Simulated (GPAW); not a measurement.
## Li chain with a Na atom bridging one bond: current against bias, fitted and tested on a withheld row

System: Li chain with a Na atom bridging one bond, 12 Li and 1 Na in the cell. Cell as run: a = 9.000, b = 9.000, c = 35.600 Å, angles 90.0, 90.0, 90.0°, 13 atoms. From the study “Geometry or basis: what sets the conductance of a Li chain with a Na atom bridging one bond”.

Method: GPAW LCAO, PAW setups; relaxation of the junction within the symmetry of its start, lead ends held; GPAW LCAO, PAW setups; Landauer transmission from Green's functions with principal layers (ASE), zero bias (GPAW 26.7.0). Settings shared by all rows: DZP basis, PBE, grid spacing 0.2 Å, smearing width 0.1 eV, energies (-2, 2, 0.025) eV, broadening 0.0001 eV, 1×1×2 SCF mesh, 13 k-points along the leads, period 8.85 Å, temperature 300 K. The leads kept an estimated spacing and the cell its length, so the junction may be under some tension or compression. The geometry comes from the orbital basis, which tends to overbind, and kept the symmetry of the start, so a structure of lower symmetry may lie lower. The run had no spin polarisation, so a magnetic state, which chains and small molecules with open shells often have, wasn't tested. The currents use the zero-bias T(E) throughout, which holds only while the bias is small against the distance to the nearest feature.

Current through one cell, from the zero-bias transmission. not self-consistent under bias; the bias window is split evenly.

Results; the value marked ? is withheld:

| bias (V) | current (μA) |
| --- | --- |
| 0.1 | 7.4 |
| 0.2 | 14.7 |
| 0.5 | 36.5 |
| 1 | ? |
| 1.5 | 94.4 |
| 2 | 110.8 |

**Question.** Fit the rows given and predict the current at bias = 1 V.

**Law.** With a transmission fixed at zero bias and a window split evenly, the current is odd in the bias: the first term is the conductance and the next ones follow the change of the transmission across the window. In symbols, I = c1 V + c3 V³ + c5 V⁵, with current in μA.

**Fit.** Least squares on 5 rows gives c1 = 74.239, c3 = -5.4273 and c5 = 0.17935.

| bias (V) | computed | fit | computed − fit |
| --- | --- | --- | --- |
| 0.1 | 7.4 | 7.42 | -0.02 |
| 0.2 | 14.7 | 14.80 | -0.10 |
| 0.5 | 36.5 | 36.45 | 0.05 |
| 1.5 | 94.4 | 94.40 | 0.00 |
| 2 | 110.8 | 110.80 | 0.00 |

In this fit the linear term is a conductance of 0.958 G₀ (G₀ = 77.48 μS).

**Prediction.** At bias = 1 V the law predicts 68.99 μA. The computed value is 70.7 μA, 1.71 above the prediction (2.5 % of it). The row lies between fitted rows, so this is an interpolation. The miss is 32 times the rms residual of the fit, 0.05.

So the prediction fails: the law follows the fitted rows but not this one.

Run time: 28 s on 1 thread of Arm Neoverse V1, shared host (GPAW, transmission, PBE, LCAO, NaLi12, 13 atoms, k-mesh 1×1×2, basis dzp, transverse mesh 1×1).

[Hosts, paths, dates, database ids (printed as entryN), source tags and the programs' standing remarks are cut or masked in the printed files.]
